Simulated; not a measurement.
# CdS in CdSe: predicting the transmission of holes through a thicker layer

**Method.** Plane waves with PAW datasets, PBEsol. A layer of CdS (zinc blende 001) is set into CdSe (zinc blende 001), which serves as both leads, on a net of side 4.2 Å (strains of −4.2 and 0.0 % against typed lattice constants near PBE's; against this functional's own they differ, even in sign), with spacings from relaxations of each crystal; the joins are as laid, not relaxed. T is the transmission of one spin for holes 0.15 eV into the lead's valence band (from the first grid energy with a channel), at the zone centre across the current, summed over the channels open there; d is the cell's length less the lead's stretch. The valence offset, layer less lead, is −0.41 eV between the band edges, whatever their valley.

What is known so far:

```tsv
stack (planes)	d (Å)	T
CdSe 12 / CdS 2	3.03	1.2
CdSe 12 / CdS 4	5.85	0.365
CdSe 12 / CdS 6	8.68	0.0879
```

Task: A further stack, CdSe 12 / CdS 8, has d = 11.50 Å. Fit T ∝ exp(−βd) to the rows shown and predict its T.

**Worked fit.** Take y = ln T: 0.18, −1.01 and −2.43. The means are d = 5.85 Å and y = −1.09; Σ(Δd Δy) = −7.39 and Σ(Δd)² = 15.96, so the slope is −0.463 Å⁻¹ (β = 0.463 Å⁻¹). At d = 11.50 Å, y = −1.09 − 0.463 × 5.65 = −3.70, or T = 0.0247.

Check: The run gave T = 0.0198. The prediction is 1.25 times that, too high by 25 %. Step by step the slopes are 0.42, 0.50 and 0.53 Å⁻¹, rising with thickness. How much of this is a real bend and how much error of the rows wasn't traced.

**Limits.** The energy is tied to a grid of 0.05 eV, and to each cell's own Fermi level, so its depth in the band drifts by up to a step between stacks, which bends ln T. Semilocal functionals make gaps too small, often by an eV or more, which enters masses, offsets and β. No spin-orbit coupling. Series are chosen for lead steps under 40 meV (30 for wells), a barrier that blocks and a steady trend in the rows shown; the data set holds 236 series of this kind, and not all pass.

Wall times in the study that this comes from, which may hold more runs than are used here (PBEsol), all on 4 threads of Arm Neoverse V2, shared host:

| run | formula | atoms | k-mesh | cutoff | wall time |
| --- | --- | --- | --- | --- | --- |
| cell relaxation | CdSe | 4 | 6×6×4 | 420 eV | 7.9 s |
| SCF and bands | CdSe | 4 | 6×6×4 | 420 eV | 11 s |
| cell relaxation | CdS | 4 | 6×6×4 | 420 eV | 5.2 s |
| SCF and bands | CdS | 4 | 6×6×4 | 420 eV | 6.4 s |
| SCF and transmission | Cd7Se6S | 14 | 6×6×1 | 420 eV | 35 s |
| SCF and transmission | Cd4Se3S | 16 | 6×6×1 | 420 eV | 37 s |
| SCF and transmission | Cd3Se2S | 18 | 6×6×1 | 420 eV | 57 s |
| SCF, transmission and DOS | Cd5Se3S2 | 20 | 6×6×1 | 420 eV | 54 s |
| align-bands (post-processing) | Cd5Se3S2 | 20 | – | – | 0.07 s |
| relaxation of atoms | Cd5Se3S2 | 20 | 6×6×1 | 420 eV | 100 s |
| SCF and transmission | Cd5Se3S2 | 20 | 6×6×1 | 420 eV | 51 s |

[Logs are printed without paths, hosts, clocks, repeated set-up lines and the standing remarks that a program may print on its own settings, such as how far it seeks lower states.]
